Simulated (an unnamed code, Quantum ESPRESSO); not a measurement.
# Li(100), 5 layers: capacitance across a vacuum gap, part 2 of 5

How does the Fermi level of Li(100), 5 layers move as charge is added against a counter-electrode?

Quantum ESPRESSO 7.5; plane-wave DFT, PBE, GBRV ultrasoft pseudopotentials; geometry by the unnamed code with PAW datasets.

So far. Step 2 (Relaxation with the unnamed code):  Held were the atoms numbered 1, 2 and 3; the forces quoted are those on the free ones.

## Step 3: Self-consistent run: charge -0.0365 e

ESM with bc3 puts vacuum below and a metal electrode at the cell's upper end, z = c/2, which holds the counter charge and sets the zero of potential. tot_charge counts missing electrons, so a negative value adds electrons. The energies and forces that the log prints for charged cells are not used here.

Level of this step: plane-wave DFT, PBE, GBRV ultrasoft pseudopotentials (Quantum ESPRESSO 7.5).

q0.in

```
&control
  prefix = 'q0'
  outdir = './out'
  pseudo_dir = './pseudo'
  calculation = 'scf'
  tprnfor = .true.
/
&system
  ibrav = 0
  nat = 5
  ntyp = 1
  ecutwfc = 40
  ecutrho = 200
  occupations = 'smearing'
  smearing = 'mv'
  degauss = 0.02
  assume_isolated = 'esm'
  esm_bc = 'bc3'
  tot_charge = -0.0365
/
&electrons
  conv_thr = 1e-08
  mixing_beta = 0.4
  electron_maxstep = 120
  mixing_mode = 'local-TF'
/
ATOMIC_SPECIES
  Li  6.9400  li_pbe_v1.4.uspp.F.UPF
CELL_PARAMETERS angstrom
  3.49000000000000 0.00000000000000 0.00000000000000
  0.00000000000000 3.49000000000000 0.00000000000000
  0.00000000000000 0.00000000000000 21.98000000000000
ATOMIC_POSITIONS crystal
  Li  0.000000000000 0.000000000000 -0.089283799361
  Li  0.500000000000 0.500000000000 -0.009893444561
  Li  0.000000000000 0.000000000000 0.069496910339
  Li  0.500000000000 0.500000000000 0.145201401682
  Li  -0.000000000000 0.000000000000 0.225771515467
K_POINTS automatic
  8 8 1 0 0 0
```

The run is started by

```bash
OMP_NUM_THREADS=1 mpirun -n 2 pw.x -nk 2 -in q0.in > q0.out
```

Output:

```text
Program PWSCF v.7.5 starts
[citation notice left out]

     Parallel version (MPI & OpenMP), running on       2 processor cores
     Number of MPI processes:                 2
     Threads/MPI process:                     1

     MPI processes distributed on     1 nodes
[...]
Current dimensions of program PWSCF are:
     Max number of different atomic species (ntypx) = 10
     Max number of k-points (npk) =  40000
     Max angular momentum in pseudopotentials (lmaxx) =  4
     Message from routine setup:
     using ibrav=0 with symmetry is DISCOURAGED, use correct ibrav instead

     K-points division:     npool     =       2
     Subspace diagonalization in iterative solution of the eigenvalue problem:
     a serial algorithm will be used

     G-vector sticks info
     --------------------
     sticks:   dense  smooth     PW     G-vecs:    dense   smooth      PW
     Sum         681     553    177                86155    61799   10533

     Using Slab Decomposition

     bravais-lattice index     =            0
     lattice parameter (alat)  =       6.5951  a.u.
     unit-cell volume          =    1806.6546 (a.u.)^3
     number of atoms/cell      =            5
     number of atomic types    =            1
     number of electrons       =        15.04
     number of Kohn-Sham states=           12
     kinetic-energy cutoff     =      40.0000  Ry
     charge density cutoff     =     200.0000  Ry
     scf convergence threshold =      1.0E-08
     mixing beta               =       0.4000
     number of iterations used =            8  local-TF  mixing
     Exchange-correlation=  SLA  PW   PBX  PBC
                           (   1   4   3   4   0   0   0)

     Effective Screening Medium Method
     =================================
     Boundary Conditions: Vacuum-Slab-Metal
     total charge in unit cell        =  -0.0365
     grid points for fit at edges     =        4

     celldm(1)=   6.595144  celldm(2)=   0.000000  celldm(3)=   0.000000
     celldm(4)=   0.000000  celldm(5)=   0.000000  celldm(6)=   0.000000

     crystal axes: (cart. coord. in units of alat)
               a(1) = (   1.000000   0.000000   0.000000 )
               a(2) = (   0.000000   1.000000   0.000000 )
               a(3) = (   0.000000   0.000000   6.297994 )

     reciprocal axes: (cart. coord. in units 2 pi/alat)
               b(1) = (  1.000000  0.000000  0.000000 )
               b(2) = (  0.000000  1.000000  0.000000 )
               b(3) = (  0.000000  0.000000  0.158781 )

     PseudoPot. # 1 for Li read from file:
     ./pseudo/li_pbe_v1.4.uspp.F.UPF
     Pseudo is Ultrasoft, Zval =  3.0
     Generated by new atomic code, or converted to UPF format
     Using radial grid of  751 points,  5 beta functions with:
                l(1) =   0
                l(2) =   0
                l(3) =   0
                l(4) =   1
                l(5) =   1
     Q(r) pseudized with 10 coefficients,  rinner =    1.150   1.150   1.150

     atomic species   valence    mass     pseudopotential
     Li                3.00     6.94000     Li( 1.00)

      8 Sym. Ops. (no inversion) found

   Cartesian axes

     site n.     atom                  positions (alat units)
         1        Li     tau(   1) = (   0.0000000   0.0000000  -0.5623089  )
         2        Li     tau(   2) = (   0.5000000   0.5000000  -0.0623089  )
         3        Li     tau(   3) = (   0.0000000   0.0000000   0.4376911  )
         4        Li     tau(   4) = (   0.5000000   0.5000000   0.9144776  )
         5        Li     tau(   5) = (   0.0000000   0.0000000   1.4219077  )

     number of k points=    15  Marzari-Vanderbilt smearing, width (Ry)=  0.0200
                       cart. coord. in units 2pi/alat
        k(    1) = (   0.0000000   0.0000000   0.0000000), wk =   0.0312500
        k(    2) = (   0.0000000   0.1250000   0.0000000), wk =   0.1250000
        k(    3) = (   0.0000000   0.2500000   0.0000000), wk =   0.1250000
        k(    4) = (   0.0000000   0.3750000   0.0000000), wk =   0.1250000
        k(    5) = (   0.0000000  -0.5000000   0.0000000), wk =   0.0625000
        k(    6) = (   0.1250000   0.1250000   0.0000000), wk =   0.1250000
        k(    7) = (   0.1250000   0.2500000   0.0000000), wk =   0.2500000
        k(    8) = (   0.1250000   0.3750000   0.0000000), wk =   0.2500000
        k(    9) = (   0.1250000  -0.5000000   0.0000000), wk =   0.1250000
        k(   10) = (   0.2500000   0.2500000   0.0000000), wk =   0.1250000
[...]
k(   15) = (  -0.5000000  -0.5000000   0.0000000), wk =   0.0312500

     Dense  grid:    86155 G-vectors     FFT dimensions: (  30,  30, 192)

     Smooth grid:    61799 G-vectors     FFT dimensions: (  27,  27, 180)

     Initial potential from superposition of free atoms

     starting charge      12.7463, renormalised to      15.0365

     negative rho (up, down):  1.116E-04 0.000E+00
     Starting wfcs are   25 randomized atomic wfcs

     Self-consistent Calculation

     iteration #  1     ecut=    40.00 Ry     beta= 0.40
     Davidson diagonalization with overlap
     ethr =  1.00E-02,  avg # of iterations =  1.9

     negative rho (up, down):  2.425E-03 0.000E+00

     total energy              =     -72.57624339 Ry
     estimated scf accuracy    <       2.15392787 Ry

     iteration #  2     ecut=    40.00 Ry     beta= 0.40
[...]
negative rho (up, down):  6.571E-03 0.000E+00

[...]
total energy              =     -72.40526436 Ry
     estimated scf accuracy    <       0.55587506 Ry

     iteration #  3     ecut=    40.00 Ry     beta= 0.40
[...]
negative rho (up, down):  1.746E-02 0.000E+00

[...]
total energy              =     -72.30041581 Ry
     estimated scf accuracy    <       0.21869433 Ry

     iteration #  4     ecut=    40.00 Ry     beta= 0.40
[...]
negative rho (up, down):  2.489E-02 0.000E+00

[...]
total energy              =     -72.29161570 Ry
     estimated scf accuracy    <       0.03777986 Ry

     iteration #  5     ecut=    40.00 Ry     beta= 0.40
[...]
c_bands:  2 eigenvalues not converged
     c_bands:  2 eigenvalues not converged
     c_bands:  1 eigenvalues not converged
[...]
estimated scf accuracy    <       0.00305132 Ry

     iteration #  8     ecut=    40.00 Ry     beta= 0.40
[...]
c_bands:  3 eigenvalues not converged
     c_bands:  3 eigenvalues not converged
     c_bands:  1 eigenvalues not converged
     c_bands:  3 eigenvalues not converged
     c_bands:  1 eigenvalues not converged
[...]
negative rho (up, down):  1.365E-02 0.000E+00

[...]
total energy              =     -72.31577874 Ry
     estimated scf accuracy    <       0.00293102 Ry

     iteration #  9     ecut=    40.00 Ry     beta= 0.40
[...]
c_bands:  2 eigenvalues not converged
[...]
negative rho (up, down):  8.076E-03 0.000E+00

[...]
total energy              =     -72.31527366 Ry
     estimated scf accuracy    <       0.00289314 Ry

     iteration # 10     ecut=    40.00 Ry     beta= 0.40
[...]
negative rho (up, down):  6.001E-03 0.000E+00

[...]
total energy              =     -72.31484985 Ry
     estimated scf accuracy    <       0.00271192 Ry

     iteration # 11     ecut=    40.00 Ry     beta= 0.40
[...]
negative rho (up, down):  3.992E-03 0.000E+00

[...]
total energy              =     -72.31459448 Ry
     estimated scf accuracy    <       0.00128518 Ry

     iteration # 12     ecut=    40.00 Ry     beta= 0.40
[...]
negative rho (up, down):  3.231E-04 0.000E+00

[...]
total energy              =     -72.31374040 Ry
     estimated scf accuracy    <       0.00036262 Ry

     iteration # 13     ecut=    40.00 Ry     beta= 0.40
[...]
c_bands:  2 eigenvalues not converged
     c_bands:  2 eigenvalues not converged
     c_bands:  2 eigenvalues not converged
     c_bands:  1 eigenvalues not converged
     c_bands:  2 eigenvalues not converged
     c_bands:  2 eigenvalues not converged
[...]
negative rho (up, down):  8.881E-05 0.000E+00

[...]
total energy              =     -72.31397188 Ry
     estimated scf accuracy    <       0.00009775 Ry

     iteration # 14     ecut=    40.00 Ry     beta= 0.40
[...]
c_bands:  1 eigenvalues not converged
     c_bands:  1 eigenvalues not converged
     c_bands:  2 eigenvalues not converged
     c_bands:  1 eigenvalues not converged
[...]
negative rho (up, down):  1.448E-04 0.000E+00

[...]
total energy              =     -72.31403669 Ry
     estimated scf accuracy    <       0.00003508 Ry

     iteration # 15     ecut=    40.00 Ry     beta= 0.40
[...]
c_bands:  2 eigenvalues not converged
[...]
negative rho (up, down):  1.661E-04 0.000E+00

[...]
total energy              =     -72.31398811 Ry
     estimated scf accuracy    <       0.00000935 Ry

     iteration # 16     ecut=    40.00 Ry     beta= 0.40
[...]
negative rho (up, down):  1.217E-04 0.000E+00

[...]
total energy              =     -72.31395869 Ry
     estimated scf accuracy    <       0.00000423 Ry

     iteration # 17     ecut=    40.00 Ry     beta= 0.40
[...]
negative rho (up, down):  5.288E-07 0.000E+00

[...]
total energy              =     -72.31398579 Ry
     estimated scf accuracy    <       0.00000190 Ry

     iteration # 18     ecut=    40.00 Ry     beta= 0.40
[...]
negative rho (up, down):  2.659E-06 0.000E+00

[...]
total energy              =     -72.31401319 Ry
     estimated scf accuracy    <       0.00000219 Ry

     iteration # 19     ecut=    40.00 Ry     beta= 0.40
[...]
negative rho (up, down):  1.022E-05 0.000E+00

[...]
total energy              =     -72.31404064 Ry
     estimated scf accuracy    <       0.00000103 Ry

     iteration # 20     ecut=    40.00 Ry     beta= 0.40
[...]
negative rho (up, down):  5.449E-06 0.000E+00

[...]
total energy              =     -72.31407846 Ry
     estimated scf accuracy    <       0.00000006 Ry

     iteration # 21     ecut=    40.00 Ry     beta= 0.40
[...]
c_bands:  1 eigenvalues not converged
     c_bands:  3 eigenvalues not converged
     c_bands:  3 eigenvalues not converged
     c_bands:  1 eigenvalues not converged
[...]
negative rho (up, down):  3.939E-06 0.000E+00

[...]
total energy              =     -72.31406713 Ry
     estimated scf accuracy    <       0.00000005 Ry

     iteration # 22     ecut=    40.00 Ry     beta= 0.40
[...]
negative rho (up, down):  3.864E-06 0.000E+00

[...]
total energy              =     -72.31408161 Ry
     estimated scf accuracy    <       0.00000001 Ry

     iteration # 23     ecut=    40.00 Ry     beta= 0.40
[...]
c_bands:  1 eigenvalues not converged
[...]
negative rho (up, down):  3.347E-06 0.000E+00

[...]
End of self-consistent calculation

          k = 0.0000 0.0000 0.0000 (  7723 PWs)   bands (ev):

   -48.2534 -48.2326 -47.5255 -47.5119 -47.5029  -4.2367  -3.4762  -2.3080
    -1.0839   0.0506   0.9901   1.6989

          k = 0.0000 0.1250 0.0000 (  7753 PWs)   bands (ev):

   -48.2532 -48.2324 -47.5246 -47.5117 -47.5034  -4.0914  -3.3297  -2.1589
    -0.9276   0.2113   1.1557   1.8569

          k = 0.0000 0.2500 0.0000 (  7761 PWs)   bands (ev):

   -48.2528 -48.2319 -47.5220 -47.5116 -47.5049  -3.6541  -2.8917  -1.7241
    -0.5038   0.5449   1.2541   1.6883

          k = 0.0000 0.3750 0.0000 (  7698 PWs)   bands (ev):

   -48.2523 -48.2315 -47.5186 -47.5119 -47.5067  -2.9211  -2.1714  -1.0740
    -0.5686  -0.2960   1.0923   1.4619

          k = 0.0000-0.5000 0.0000 (  7734 PWs)   bands (ev):

   -48.2522 -48.2313 -47.5162 -47.5130 -47.5075  -1.9236  -1.8538  -1.2892
    -1.1119  -0.6048   1.1615   1.5026

          k = 0.1250 0.1250 0.0000 (  7745 PWs)   bands (ev):

   -48.2530 -48.2322 -47.5237 -47.5116 -47.5039  -3.9462  -3.1825  -2.0082
    -0.7683   0.3768   1.3283   2.0220

[...]
the Fermi energy is    -0.9143 ev

!    total energy              =     -72.31408724 Ry
     estimated scf accuracy    <          2.7E-09 Ry
     smearing contrib. (-TS)   =      -0.00176389 Ry
     internal energy E=F+TS    =     -72.31232336 Ry

     The total energy is F=E-TS. E is the sum of the following terms:
     one-electron contribution =   -2032.70442946 Ry
     hartree contribution      =    1009.15831380 Ry
     xc contribution           =     -16.78176130 Ry
     ewald contribution        =     968.01555360 Ry

     convergence has been achieved in  23 iterations

     Forces acting on atoms (cartesian axes, Ry/au):

     atom    1 type  1   force =     0.00000000    0.00000000   -0.00080372
     atom    2 type  1   force =     0.00000000    0.00000000    0.00256808
     atom    3 type  1   force =     0.00000000    0.00000000   -0.00186171
     atom    4 type  1   force =     0.00000000    0.00000000    0.00016071
     atom    5 type  1   force =     0.00000000    0.00000000    0.00018170

     Total force =     0.003281     Total SCF correction =     0.000066

[...]
=------------------------------------------------------------------------------=
   JOB DONE.
=------------------------------------------------------------------------------=
[...]
```

Hardware: 2 MPI ranks of Arm Neoverse V1, shared host.

Read from the output:

- Fermi energy: -0.9143 eV
- vacuum line at the lower end of the cell, over the Fermi level: 2.967 eV
- slope of the potential above: -0.5378 eV/Å
- vacuum line at the upper end of the cell, over the Fermi level: 0.9161 eV

The potential energy, planar mean oscillates, so the rows of the table below give means over windows of 1.71 Å about each position, cut where the curve ends. Its maxima inside the range that stand out by 2 % of the span (Å: eV): -1.0: 0.596, 0.7: 0.664, 2.4: 0.420, 4.0: 0.665, 7.2: 2.62. Its minima: -1.9: -1.22, -0.2: -0.876, 1.6: -0.896, 3.2: -0.894, 4.9: -1.20.

Electrostatic potential energy of an electron; zero at the Fermi level. Table of potential energy, planar mean by z; means over each step:

```tsv
z (Å)	potential energy, planar mean (eV)
-10.13	2.97
-8.43	2.96
-6.72	2.96
-5.01	2.90
-3.30	1.85
-1.59	-0.368
0.12	-0.167
1.83	-0.287
3.54	-0.184
5.25	-0.114
6.96	2.47
8.67	2.12
10.38	1.34
```

The run needed 23 iterations to bring the estimated error under 1e-08 Ry.

Inside the slab this potential holds the local part of the pseudopotentials, which can be repulsive at the nuclei; only its value in the vacuum has a meaning of its own.

Gauss's law asks for a slope of 180.95 q/A = -0.542 eV/Å in the gap; the run gives -0.538.

## Step 4: Ground state: charge -0.0183 e

The charge is stepped; where the run before has converged, its density is the start.

q1.in, as its differences from the input of step 3:

```diff
@@ -1,3 +1,3 @@
 &control
-  prefix = 'q0'
+  prefix = 'q1'
   outdir = './out'
@@ -18,3 +18,3 @@
   esm_bc = 'bc3'
-  tot_charge = -0.0365
+  tot_charge = -0.0183
 /
@@ -25,2 +25,3 @@
   mixing_mode = 'local-TF'
+  startingpot = 'file'
 /
```

The run is started by

```bash
cp -r out/q0.save out/q1.save
OMP_NUM_THREADS=1 mpirun -n 2 pw.x -nk 2 -in q1.in > q1.out
```

Output:

```text
[banner, memory and clock lines left out]
Program PWSCF v.7.5 starts
[...]
Message from routine setup:
[...]
number of electrons       =        15.02
     number of Kohn-Sham states=           12
     kinetic-energy cutoff     =      40.0000  Ry
     charge density cutoff     =     200.0000  Ry
[...]
number of k points=    15  Marzari-Vanderbilt smearing, width (Ry)=  0.0200
[...]
Dense  grid:    86155 G-vectors     FFT dimensions: (  30,  30, 192)
[...]
The initial density is read from file :
[...]
negative rho (up, down):  3.343E-06 0.000E+00
     Starting wfcs are   25 randomized atomic wfcs
[...]
negative rho (up, down):  1.052E-04 0.000E+00
[...]
estimated scf accuracy    <       0.28799539 Ry
[...]
negative rho (up, down):  1.887E-04 0.000E+00
[...]
estimated scf accuracy    <       0.07466308 Ry
[...]
estimated scf accuracy    <       0.00489585 Ry
[...]
estimated scf accuracy    <       0.00111267 Ry
[...]
estimated scf accuracy    <       0.00029133 Ry
[...]
estimated scf accuracy    <       0.00118950 Ry
[...]
estimated scf accuracy    <       0.00047978 Ry
[...]
estimated scf accuracy    <       0.00009116 Ry
[...]
estimated scf accuracy    <       0.00008984 Ry
[...]
negative rho (up, down):  1.060E-08 0.000E+00
[...]
estimated scf accuracy    <       0.00001233 Ry
[...]
negative rho (up, down):  1.178E-08 0.000E+00
[...]
estimated scf accuracy    <       0.00000355 Ry
[...]
negative rho (up, down):  1.775E-06 0.000E+00
[...]
estimated scf accuracy    <       0.00000106 Ry
[...]
negative rho (up, down):  4.236E-06 0.000E+00
[...]
estimated scf accuracy    <       0.00000011 Ry
[...]
negative rho (up, down):  2.730E-06 0.000E+00
[...]
estimated scf accuracy    <       0.00000002 Ry
[...]
negative rho (up, down):  5.754E-06 0.000E+00
[...]
estimated scf accuracy    <       0.00000010 Ry
[...]
negative rho (up, down):  5.163E-06 0.000E+00
[...]
the Fermi energy is    -1.8615 ev
!    total energy              =     -72.31182575 Ry
     estimated scf accuracy    <          8.1E-09 Ry
     smearing contrib. (-TS)   =      -0.00174437 Ry
     internal energy E=F+TS    =     -72.31008138 Ry
[...]
one-electron contribution =   -2031.65234259 Ry
     hartree contribution      =    1008.10509156 Ry
     xc contribution           =     -16.77838395 Ry
     ewald contribution        =     968.01555360 Ry
     convergence has been achieved in  16 iterations
[...]
Total force =     0.003308     Total SCF correction =     0.000166
[...]
```

Read from the output:

* Fermi energy: -1.861 eV
* vacuum line at the lower end of the cell, over the Fermi level: 2.936 eV
* slope of the potential above: -0.2701 eV/Å
* vacuum line at the upper end of the cell, over the Fermi level: 1.862 eV

The electrode's potential over the Fermi level goes from 0.916 to 1.862 eV, the far face's from 2.967 to 2.936 eV.

(Continued in part 3 of 5.)

[Logs are printed without paths, hosts, clocks, repeated set-up lines and the standing remarks that a program may print on its own settings, such as how far it seeks lower states.]

[Hosts, paths, dates, database ids (printed as entryN), source tags and the programs' standing remarks are cut or masked in the printed files.]

[Maps of the electrostatic potential energy from the unnamed code leave out the sawtooth potential of an applied field or a dipole correction, so their vacuum need not be flat; planar profiles and work functions include it.]
